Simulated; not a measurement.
**The 3-layer 2H-MoSe2 (2H stacking) between two gates**

Aim: screening and gap of the neutral 3-layer 2H-MoSe2 (2H stacking) between oppositely charged gates.

Program: an electronic-structure code. Level of theory: plane-wave DFT, PBE-D3(BJ), built-in PAW. Results are calculated unless marked as measured.

## 1. Set-up

The cell holds 9 atoms: 6 Se and 3 Mo. Cell: a = 3.320 Å, b = 3.320 Å, c = 64.593 Å, α = 90.0°, β = 90.0°, γ = 120.0°. Regions: layer 1: 2H-MoSe2, 3 atoms (2 Se and 1 Mo); layer 2: 2H-MoSe2, 3 atoms (2 Se and 1 Mo); layer 3: 2H-MoSe2, 3 atoms (2 Se and 1 Mo). Vacuum lies along c.

## 2. Relaxing the slab

The starting cell is a guess, so the in-plane lattice and the atoms are relaxed first, with the slab cut off from its images along the normal.

File input.yaml:

```yaml
crystal:
  lattice:
    - [3.32, 0.0, 0.0]
    - [-1.66, 2.8752043406, 0.0]
    - [0.0, 0.0, 64.5931910183]
  atoms:
    - { symbol: Se, position: [0.3333333333, 0.6666666667, 0.3700080399] }
    - { symbol: Mo, position: [0.0, 0.0, 0.397341135] }
    - { symbol: Se, position: [0.3333333333, 0.6666666667, 0.4246742302] }
    - { symbol: Se, position: [0.0, 0.0, 0.4726669048] }
    - { symbol: Mo, position: [0.3333333333, 0.6666666667, 0.5] }
    - { symbol: Se, position: [0.0, 0.0, 0.5273330952] }
    - { symbol: Se, position: [0.3333333333, 0.6666666667, 0.5753257698] }
    - { symbol: Mo, position: [0.0, 0.0, 0.602658865] }
    - { symbol: Se, position: [0.3333333333, 0.6666666667, 0.6299919601] }
  periodic: [true, true, false]
kpoints:
  mp_grid: { grid: [12, 12, 1] }
hamiltonian:
  xc: pbe
  dispersion: d3bj
scf:
  occupations: { method: fermi_dirac, width: 0.05 }
  convergence: { dr2_threshold: 1.0e-09 }
relax:
  f_tol: 0.004
  max_steps: 90
  cell: {}
output:
  write_potential: true
  write_density: true
  volumetric_format: npy
```

Run with:

```sh
dft run input.yaml --threads 8 --pin off --max-ram 12288MiB --backend cpu --events-out ev --progress --plain --runs-dir out
```

Numbers of over 12 decimals in the logs are rounded to 6 here.

What it wrote:

```text
Warning: relax.cell: scf.convergence.dr2_threshold = 1e-9 eV is looser than the 1.25370000829e-10 eV advised for a relaxation that steers and ends on the stress (1e-10 eV for each atom of the cell: 9, times the square of relax.cell.stress_2d_tol = 0.05 N/m over 26.8 Å (the atoms' height at the walk's start and 5 Å past either face), 1.866e-2 GPa, over a crystal's default 0.05). What an SCF threshold leaves in a stress goes as its square root, and in the free energy as the threshold itself, and one threshold admits the most on a small cell: [figures from the program's tests cut] Set scf.convergence.dr2_threshold to 1.25370000829e-10 eV or tighter. [rest of the remark cut]
Engine: dft, aarch64-unknown-linux-gnu
Pseudopotentials: kind: paw
Pseudopotential: Se, paw, valence charge 16, recommended cutoff 420 eV (normal), Se.paw
Pseudopotential: Mo, paw, valence charge 14, recommended cutoff 420 eV (normal), Mo.paw
Functional definition: PBE
  parameter kappa = 0.804
  parameter beta = 0.066725
  exchange = pbe_x(kappa = kappa, mu = beta*pi^2/3)
  correlation = pbe_c(beta = beta)
Crystal: 9 atoms, lattice volume = 616.586 Å³
Basis set: ecut = 420 eV, 12251 PW (Γ), exchange–correlation on 48×48×864 points (8 copies of the dense FFT grid, shifted against one another)
Bands: 83, of which v1, the nominal top of the filled ones, is band 69 counted from 1 (68 counted from 0)
Symmetry: 12 space group operations
Space group: P-6m2 (ITA 187), of the structure as read, at distance tolerance 8.5e-5 Å
k-points: 19 of 144 (time reversal used)
Non-local potential: Se, projectors of the file, l = 0: 2, l = 1: 2, l = 2: 3, l = 3: 1
Non-local potential: Mo, projectors of the file, l = 0: 3, l = 1: 2, l = 2: 2, l = 3: 1
PAW form: soft (Blöchl's): semilocal exchange-correlation on the pseudo side does not see the compensation charge
PAW one-centre angular grid: Se, 590 points (default); XC on 64 Gauss nodes
PAW one-centre angular grid: Mo, 590 points (default); XC on 64 Gauss nodes
Initial density: superposition of atomic densities (neutral atoms: chi_scale 0, normalization atom), corrected by the library's trained network
Initial wavefunctions: pseudopotential atomic-orbital guess
Functional: x = pbe(κ = 0.804, μ = 0.219515), c = pbe(β = 0.066725)
SCF iter   1: F=—  HF=-47691.872981 eV  |F-HF|=—  |Δ(HF+E_count)|=         —  Δρ=3.18e-3  dr2=2.32e-1  ethr=1.77e-3  ⟨swp⟩=13.3  Hψ=8431  notcnv=0  defer=9
preconditioner: auto → Resta (q_TF=auto, 2.126 Å⁻¹)  ε∞=3.0  [insulator: Δε(μ)=0.908 eV  Ē_g=7.797 eV  σ=0.050 eV  W_gap=1.00  n_scr=42 (ndim 8)  ℏωp=11.0 eV  f_vac=0.686  D(μ)=0.00/eV (n_scr^D=0)  ε∞_Penn≈3.0  vacuum switching on, ρ_ref=4.4e-3 e/Å³]
SCF iter   2: F=—  HF=-47691.907343 eV  |F-HF|=—  |Δ(HF+E_count)|=   3.44e-2  Δρ=3.28e-3  dr2=5.10e-1  ethr=1.68e-4  ⟨swp⟩=3.7  Hψ=3453  notcnv=0  defer=45
SCF iter   3: F=—  HF=-47691.871735 eV  |F-HF|=—  |Δ(HF+E_count)|=   3.56e-2  Δρ=1.18e-3  dr2=6.02e-3  ethr=1.68e-4  ⟨swp⟩=3.2  Hψ=2481  notcnv=0  defer=43
SCF iter   4: F=—  HF=-47691.877327 eV  |F-HF|=—  |Δ(HF+E_count)|=   5.59e-3  Δρ=8.84e-4  dr2=1.78e-2  ethr=4.36e-6  ⟨swp⟩=3.4  Hψ=3024  notcnv=0  defer=38
SCF iter   5: F=—  HF=-47691.875855 eV  |F-HF|=—  |Δ(HF+E_count)|=   1.47e-3  Δρ=1.16e-4  dr2=1.87e-4  ethr=4.36e-6  ⟨swp⟩=3.0  Hψ=2266  notcnv=0  defer=38
SCF iter   6: F=—  HF=-47691.875851 eV  |F-HF|=—  |Δ(HF+E_count)|=   4.03e-6  Δρ=5.47e-5  dr2=4.44e-5  ethr=1.35e-7  ⟨swp⟩=3.6  Hψ=3167  notcnv=0  defer=38
SCF iter   7: F=—  HF=-47691.875828 eV  |F-HF|=—  |Δ(HF+E_count)|=   2.24e-5  Δρ=3.86e-5  dr2=2.75e-5  ethr=3.22e-8  ⟨swp⟩=2.9  Hψ=2550  notcnv=0  defer=38
SCF iter   8: F=—  HF=-47691.875826 eV  |F-HF|=—  |Δ(HF+E_count)|=   2.11e-6  Δρ=1.54e-5  dr2=3.21e-6  ethr=2.00e-8  ⟨swp⟩=2.2  Hψ=1931  notcnv=0  defer=38
SCF iter   9: F=—  HF=-47691.875839 eV  |F-HF|=—  |Δ(HF+E_count)|=   1.24e-5  Δρ=4.96e-6  dr2=3.65e-7  ethr=2.32e-9  ⟨swp⟩=2.3  Hψ=2164  notcnv=0  defer=38
SCF iter  10: F=—  HF=-47691.875839 eV  |F-HF|=—  |Δ(HF+E_count)|=   7.22e-8  Δρ=6.43e-7  dr2=4.10e-9  ethr=2.65e-10  ⟨swp⟩=2.9  Hψ=2448  notcnv=0  defer=38
SCF iter  11: F=—  HF=-47691.875839 eV  |F-HF|=—  |Δ(HF+E_count)|=   2.13e-8  Δρ=4.23e-7  dr2=8.58e-9  ethr=1.00e-12  ⟨swp⟩=12.9  Hψ=12166  notcnv=0
SCF iter  12: F=—  HF=-47691.875839 eV  |F-HF|=—  |Δ(HF+E_count)|=   3.42e-9  Δρ=1.48e-7  dr2=1.21e-9  ethr=2.97e-12  ⟨swp⟩=2.1  Hψ=1913  notcnv=0  defer=38
SCF iter  13: F=-47691.875839 eV  HF=-47691.875839 eV  |F-HF|=0.00e0  |Δ(HF+E_count)|=   2.38e-9  Δρ=6.62e-8  dr2=7.89e-11  ethr=1.00e-12  ⟨swp⟩=9.8  Hψ=8499  notcnv=0
SCF 1 converged in 13 iterations: F = -47691.875839 eV  dr2 = 7.89e-11
  greatest PAW one-centre occupation: 1.000 electrons in one spin orbital (limit 2), on the Se atom at site 3 (counted from 0), in its partial waves of l = 2
relax step   1: F+E_penalty+E_count = -47691.87583868 eV  Δ(F+E_penalty+E_count) = +0.000e0 eV  max|allowed force component| = 1.485e0 eV/Å  Δτ_max = 0.0000 Å  P = -13.400 N/m  Ω = 616.586 Å³  fix = [c, alpha, beta]  reactions: c -0.000 N/m  (13 SCF iters, accepted)
Crystal: 9 atoms, lattice volume = 603.748 Å³
Basis set: ecut = 420 eV, 12011 PW (Γ), exchange–correlation on 48×48×864 points (8 copies of the dense FFT grid, shifted against one another)
Initial density: handed on by an earlier stage of this run
Initial wavefunctions: those handed on with the density
iter 1 solved again at ethr=4.71e-4 eV; its pass at ethr=3.10e-3 eV (dr2=6.49e-1 eV) is discarded
SCF iter   1: F=—  HF=-47692.002518 eV  |F-HF|=—  |Δ(HF+E_count)|=         —  Δρ=8.01e-3  dr2=6.56e-1  ethr=4.71e-4  ⟨swp⟩=3.3  Hψ=9617  notcnv=0
preconditioner: auto → Resta (q_TF=auto, 2.133 Å⁻¹)  ε∞=2.7  [insulator: Δε(μ)=0.838 eV  Ē_g=8.488 eV  σ=0.050 eV  W_gap=1.00  n_scr=42 (ndim 8)  ℏωp=11.1 eV  f_vac=0.694  D(μ)=0.00/eV (n_scr^D=0)  ε∞_Penn≈2.7  vacuum switching on, ρ_ref=5.2e-3 e/Å³]
SCF iter   2: F=—  HF=-47691.969502 eV  |F-HF|=—  |Δ(HF+E_count)|=   3.30e-2  Δρ=5.93e-3  dr2=4.68e-1  ethr=4.71e-4  ⟨swp⟩=3.7  Hψ=2939  notcnv=0
SCF iter   3: F=—  HF=-47691.908721 eV  |F-HF|=—  |Δ(HF+E_count)|=   6.08e-2  Δρ=2.52e-3  dr2=3.54e-2  ethr=3.39e-4  ⟨swp⟩=3.1  Hψ=2769  notcnv=0  defer=52
SCF iter   4: F=—  HF=-47691.903272 eV  |F-HF|=—  |Δ(HF+E_count)|=   5.45e-3  Δρ=5.89e-4  dr2=2.04e-3  ethr=2.57e-5  ⟨swp⟩=3.5  Hψ=2769  notcnv=0  defer=56
SCF iter   5: F=—  HF=-47691.903127 eV  |F-HF|=—  |Δ(HF+E_count)|=   1.44e-4  Δρ=1.57e-4  dr2=3.63e-4  ethr=1.48e-6  ⟨swp⟩=4.7  Hψ=3787  notcnv=0  defer=56
[...]
SCF iter  10: F=—  HF=-47692.394028 eV  |F-HF|=—  |Δ(HF+E_count)|=   1.22e-7  Δρ=2.17e-6  dr2=3.08e-8  ethr=5.47e-10  ⟨swp⟩=3.1  Hψ=2556  notcnv=0  defer=31
SCF iter  11: F=—  HF=-47692.394029 eV  |F-HF|=—  |Δ(HF+E_count)|=   6.19e-8  Δρ=5.69e-7  dr2=2.09e-9  ethr=2.23e-11  ⟨swp⟩=3.3  Hψ=2811  notcnv=0  defer=32
SCF iter  12: F=—  HF=-47692.394029 eV  |F-HF|=—  |Δ(HF+E_count)|=   7.48e-9  Δρ=2.08e-7  dr2=1.13e-9  ethr=1.00e-12  ⟨swp⟩=11.8  Hψ=11079  notcnv=0
SCF iter  13: F=-47692.394029 eV  HF=-47692.394029 eV  |F-HF|=2.79e-9  |Δ(HF+E_count)|=   2.09e-9  Δρ=1.40e-7  dr2=4.59e-10  ethr=1.00e-12  ⟨swp⟩=9.8  Hψ=8785  notcnv=0
SCF 3 converged in 13 iterations: F = -47692.394029 eV  dr2 = 4.59e-10
relax step   3: F+E_penalty+E_count = -47692.39402855 eV  Δ(F+E_penalty+E_count) = -4.909e-1 eV  max|allowed force component| = 2.152e-1 eV/Å  Δτ_max = 0.1921 Å  P = -0.844 N/m  Ω = 599.535 Å³  energy of the carried Pulay correction = +6.282e-4 eV  fix = [c, alpha, beta]  reactions: c -0.000 N/m  (13 SCF iters, accepted)
[...]
relax step   4: F+E_penalty+E_count = -47692.41403121 eV  Δ(F+E_penalty+E_count) = -2.000e-2 eV  max|allowed force component| = 7.936e-2 eV/Å  Δτ_max = 0.1949 Å  P = +0.029 N/m  Ω = 600.561 Å³  energy of the carried Pulay correction = +5.899e-4 eV  fix = [c, alpha, beta]  reactions: c +0.000 N/m  (14 SCF iters, accepted)
[...]
relax step   5: F+E_penalty+E_count = -47692.41471196 eV  Δ(F+E_penalty+E_count) = -6.808e-4 eV  max|allowed force component| = 1.740e-2 eV/Å  Δτ_max = 0.0287 Å  P = -0.106 N/m  Ω = 601.845 Å³  energy of the carried Pulay correction = +5.420e-4 eV  fix = [c, alpha, beta]  reactions: c -0.000 N/m  (11 SCF iters, accepted)
[...]
relax step   6: F+E_penalty+E_count = -47692.41485659 eV  Δ(F+E_penalty+E_count) = -1.446e-4 eV  max|allowed force component| = 3.015e-3 eV/Å  Δτ_max = 0.0080 Å  P = -0.014 N/m  Ω = 601.365 Å³  energy of the carried Pulay correction = +5.599e-4 eV  fix = [c, alpha, beta]  reactions: c -0.000 N/m  (10 SCF iters, accepted)
Initial wavefunctions: pseudopotential atomic-orbital guess (no wavefunctions were taken with the density)
iter 1 solved again at ethr=6.52e-7 eV; its pass at ethr=3.10e-3 eV (dr2=9.00e-4 eV) is discarded
SCF iter   1: F=—  HF=-47692.414242 eV  |F-HF|=—  |Δ(HF+E_count)|=         —  Δρ=1.86e-5  dr2=3.09e-7  ethr=6.52e-7  ⟨swp⟩=5.9  Hψ=15397  notcnv=0
eigensolver tolerance schedule: the retry pair's looser diagonalisation over-reported the residual by 2916.66 of it (diagonalisation noise at 1.59 of the residual, at the tolerance the schedule requests for it); recorded, not acted on — ethr = c·dr2/N_el stays at c = 1.0e-1
preconditioner: auto → Resta (q_TF=auto, 2.135 Å⁻¹)  ε∞=2.8  [insulator: Δε(μ)=0.954 eV  Ē_g=8.262 eV  σ=0.050 eV  W_gap=1.00  n_scr=42 (ndim 8)  ℏωp=11.1 eV  f_vac=0.697  D(μ)=0.00/eV (n_scr^D=0)  ε∞_Penn≈2.8  vacuum switching on, ρ_ref=5.0e-3 e/Å³]
SCF iter   2: F=—  HF=-47692.414236 eV  |F-HF|=—  |Δ(HF+E_count)|=   6.47e-6  Δρ=9.47e-6  dr2=7.70e-8  ethr=2.24e-10  ⟨swp⟩=5.7  Hψ=5307  notcnv=0
SCF iter   3: F=—  HF=-47692.414236 eV  |F-HF|=—  |Δ(HF+E_count)|=   7.20e-8  Δρ=2.33e-6  dr2=5.18e-9  ethr=5.58e-11  ⟨swp⟩=2.1  Hψ=2946  notcnv=0
SCF iter   4: F=—  HF=-47692.414236 eV  |F-HF|=—  |Δ(HF+E_count)|=   5.73e-9  Δρ=5.17e-7  dr2=7.03e-9  ethr=1.00e-12  ⟨swp⟩=19.2  Hψ=14046  notcnv=0
SCF iter   5: F=-47692.414236 eV  HF=-47692.414236 eV  |F-HF|=7.13e-10  |Δ(HF+E_count)|=  8.29e-10  Δρ=2.48e-7  dr2=3.61e-10  ethr=1.00e-12  ⟨swp⟩=8.2  Hψ=9795  notcnv=0
SCF 7 converged in 5 iterations: F = -47692.414236 eV  dr2 = 3.61e-10
relax step   7: F+E_penalty+E_count = -47692.41423597 eV  Δ(F+E_penalty+E_count) = +6.206e-4 eV  max|allowed force component| = 2.954e-3 eV/Å  Δτ_max = 0.0000 Å  P = -0.009 N/m  Ω = 601.365 Å³  fix = [c, alpha, beta]  reactions: c -0.000 N/m  stress off target by 8.68e-3 N/m on what of the cell is left free  SCF on the basis re-selected at this cell (its energy is not comparable with the rows above)  (5 SCF iters)
basis re-selected at this cell: Δ(F+E_penalty+E_count) = +6.206e-4 eV, ΔP = +0.006 N/m vs the last step (what re-selecting the basis moved, of the pressure what is left beyond the Pulay correction that the steps carried, after the strain that the cell walked since its last selection, with what the two solves' SCF thresholds leave and, on support functions, any second-order correction that the steps lacked; it is no m [...]
SCF converged after 5 iterations
Free energy (F): -47692.414236 eV
Harris-Foulkes:  -47692.414236 eV  (|F-HF|=7.13e-10)
Internal energy: -47692.414232 eV  (E = F + TS)
E sigma→0 (E₀):  -47692.414234 eV
Entropy (-TS):   -0.000004 eV (-0.000 meV/atom)
Fermi energy:    -4.526401 eV
--- Per-component energies (eV) ---
  E_band       = -4834.980749
  E_kinetic    = 2040.178190
  E_local      = -1851441.759063  (includes V_loc(G=0)·N_el)
  E_nonlocal   = -3143.705351
  E_hartree    = 924055.462115
  E_xc         = -1179.362299
  E_vxc        = -1281.128646  (∫ρ·V_xc dr)
  E_paw        = -21072.458184  (= ΣΔE_a)
  E_vpaw       = 880.523497  (= ΣTr[D̂ρ^β])
  E_aug_tail   = -0.003426  (compensation charges beyond the density's cutoff)
  E_ewald      = 903053.128863
  E_disp       = -3.895077  (pairwise vdW)
  E_smearing   = -0.000004  (= −TS)
  E_closure    = -0.000000  (closes the sum)
  Σ components = -47692.414236   (vs F -47692.414236, Δ=0.00e0)
--- Forces (eV/Å), atoms counted from 1 ---
  atom   1  Se    -0.00000000     0.00000000     0.00295436
  atom   2  Mo    -0.00000000     0.00000000    -0.00088981
  atom   3  Se    -0.00000000     0.00000000    -0.00105470
  atom   4  Se    -0.00000000    -0.00000000     0.00250838
  atom   5  Mo    -0.00000000     0.00000000     0.00000000
  atom   6  Se    -0.00000000    -0.00000000    -0.00250838
  atom   7  Se    -0.00000000     0.00000000     0.00105470
  atom   8  Mo    -0.00000000     0.00000000     0.00088981
  atom   9  Se    -0.00000000     0.00000000    -0.00295436
  max |Σ_I F_I| component: 2.43e-17 eV/Å
--- 2D stress c σ (N/m, compression-positive) ---
       -0.008684       0.000000       0.000000
        0.000000      -0.008684       0.000000
        0.000000       0.000000      -0.000000
  P = ½ c Tr σ = -0.0087 N/m
--- Band table (eV; the first three rows and the last of 19) ---
  k-point 0: bands = [... 65 lower, -6.3624, -5.8736, -5.1838, -4.9555, -2.4178, -2.4178, -2.3843, -2.3843, ... 10 higher]
  k-point 1: bands = [... 65 lower, -6.0484, -5.8530, -5.2430, -5.1039, -2.6314, -2.6311, -2.6237, -2.5549, ... 10 higher]
  k-point 2: bands = [... 65 lower, -6.0629, -5.9119, -5.6024, -5.5716, -3.2936, -3.1656, -3.0090, -2.9518, ... 10 higher]
  k-point 18: bands = [... 65 lower, -7.3584, -5.3862, -5.2975, -5.2138, -3.7245, -3.7158, -3.7126, -3.2000, ... 10 higher]
  the weakly bound empty levels are not read free of the cell's end (no_gap_told)
--- Relaxed structure (6 steps of the walk, 6 accepted, 1 SCFs on fresh bases) ---
  F+E_penalty+E_count = -47692.41423597 eV   max|allowed force component| = 2.954e-3 eV/Å   (the final SCF, on the basis selected at the relaxed cell)
  cell:  # Å, volume = 601.3651 Å³
    - [3.278766, -2.288943279093618e-18, 0]
    - [-1.639383, 2.839495, 0]
    - [0, 0, 64.5931910183]
  atoms:
    - { symbol: Se, position: [0.333333, 0.666667, 0.375381] }
    - { symbol: Mo, position: [-1.4318227505966342e-18, -2.1701890401338503e-17, 0.401318] }
    - { symbol: Se, position: [0.333333, 0.666667, 0.427249] }
    - { symbol: Se, position: [-5.113349444046067e-19, -2.170189040133852e-17, 0.474087] }
    - { symbol: Mo, position: [0.333333, 0.666667, 0.500000] }
    - { symbol: Se, position: [5.11334944404562e-19, -2.170189040133852e-17, 0.525913] }
    - { symbol: Se, position: [0.333333, 0.666667, 0.572751] }
    - { symbol: Mo, position: [1.4318227505966805e-18, -2.17018904013385e-17, 0.598682] }
    - { symbol: Se, position: [0.333333, 0.666667, 0.624619] }
```

Run time: 1.9 min. Hardware: 8 threads of Arm Neoverse V2, shared host; peak memory 2.4 GiB; 14 min of CPU time.

Relaxation path:

| step | energy less that of the first step (eV) | largest force component (eV/Å) | volume (Å³) |
| --- | --- | --- | --- |
| 1 | 0.0000 | 1.4850 | 616.59 |
| 2 | -0.0273 | 1.7957 | 603.75 |
| 3 | -0.5182 | 0.2152 | 599.54 |
| 4 | -0.5382 | 0.0794 | 600.56 |
| 5 | -0.5389 | 0.0174 | 601.85 |
| 6 | -0.5390 | 0.0030 | 601.37 |
| 7* | -0.5384 | 0.0030 | 601.37 |

Relaxation steps marked * repeat the geometry before them on a plane-wave basis chosen anew for their cell, so energy and pressure can jump there.

Forces are held to the 12 operations that the run works with; a distortion that breaks them can't arise in this run.

| cell as run | before | after | change |
| --- | --- | --- | --- |
| a (Å) | 3.320 | 3.279 | -1.2 % |
| b (Å) | 3.320 | 3.279 | -1.2 % |

The atoms that moved most (Å, along periodic axes as changes of fractional coordinates times the final cell, across vacuum about the mean position):

| atom | dx | dy | dz | length |
| --- | --- | --- | --- | --- |
| Se9 | 0.000 | 0.000 | -0.347 | 0.347 |
| Se1 | 0.000 | 0.000 | 0.347 | 0.347 |
| Mo8 | 0.000 | 0.000 | -0.257 | 0.257 |
| Mo2 | 0.000 | 0.000 | 0.257 | 0.257 |
| Se3 | 0.000 | 0.000 | 0.166 | 0.166 |
| Se7 | 0.000 | 0.000 | -0.166 | 0.166 |
| Se6 | 0.000 | 0.000 | -0.092 | 0.092 |
| Se4 | 0.000 | 0.000 | 0.092 | 0.092 |

The relaxed structure:

```cif
data_structure
_symmetry_space_group_name_H-M 'P 1'
_symmetry_Int_Tables_number 1
_cell_length_a 3.2788
_cell_length_b 3.2788
_cell_length_c 64.5932
_cell_angle_alpha 90.000
_cell_angle_beta 90.000
_cell_angle_gamma 120.000
_cell_volume 601.37
loop_
_atom_site_label
_atom_site_type_symbol
_atom_site_fract_x
_atom_site_fract_y
_atom_site_fract_z
_atom_site_occupancy
Se1 Se 0.33333 0.66667 0.37538 1
Mo2 Mo 0.00000 0.00000 0.40132 1
Se3 Se 0.33333 0.66667 0.42725 1
Se4 Se 0.00000 0.00000 0.47409 1
Mo5 Mo 0.33333 0.66667 0.50000 1
Se6 Se 0.00000 0.00000 0.52591 1
Se7 Se 0.33333 0.66667 0.57275 1
Mo8 Mo 0.00000 0.00000 0.59868 1
Se9 Se 0.33333 0.66667 0.62462 1
```

The lattice constant a goes from 3.320 to 3.279 Å.

[end of part 1 of 3]

[Logs are printed without paths, hosts, clocks, repeated set-up lines and the standing remarks that a program may print on its own settings, such as how far it seeks lower states.]

[Hosts, paths, dates, database ids (printed as entryN), source tags and the programs' standing remarks are cut or masked in the printed files.]

[Maps of the electrostatic potential energy from the program leave out the sawtooth potential of an applied field or a dipole correction, so their vacuum need not be flat; planar profiles and work functions include it.]
